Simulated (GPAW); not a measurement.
Two runs on RbCl (honeycomb monolayer).

The cell holds 2 atoms: 1 Rb and 1 Cl. Its edges and angles: a = 5.232 Å, b = 5.232 Å, c = 11.400 Å, α = 90.0°, β = 90.0°, γ = 120.0°. Vacuum lies along c.

```xyz
2
Lattice="5.2322 0.0000 0.0000 -2.6161 4.5312 0.0000 0.0000 0.0000 11.4000" Properties=species:S:1:pos:R:3
Rb    0.0000    3.0208    5.6953
Cl    2.6161    1.5104    5.7049
```

The structure was relaxed with LDA. The runs that relaxed it are not among those shown.

The first (GPAW, one-shot HSE06 on LDA, PAW, 6×6×1 mesh, static) moved the gap on the mesh from 4.63 eV to 5.97 eV.

Q: What gap does the second give (GPAW, one-shot Hartree-Fock on LDA, PAW, 6×6×1 mesh, static)?

11.64 eV, that is +5.67 eV from the first. Without screening, exchange opens the gap far too much.

Measured cost of this study's runs, whether or not they are used above (GPAW, RbCl, 2 atoms, k-mesh 6×6×1, cutoff 450 eV), all on 4 MPI ranks of Arm Neoverse V2, shared host:

| run | level | wall time |
| --- | --- | --- |
| SCF | LDA | 5.2 s |
| hybrid levels | HSE06 on LDA | 3 s |
| hybrid levels | Hartree-Fock on LDA | 3.1 s |

Each time is that of one step. Some steps read the files of earlier runs, which need not all be listed here.

[Paths, hosts, dates, memory and timing lines, banners, echoed tables and standing remarks are left out of the program output.]

[Logs are printed without paths, hosts, clocks, repeated set-up lines and the standing remarks that a program may print on its own settings, such as how far it seeks lower states.]

[Runs of the session that timed out or met a known fault of the program may be left out.]

[Hosts, paths, dates, database ids (printed as entryN), source tags and the programs' standing remarks are cut or masked in the printed files.]
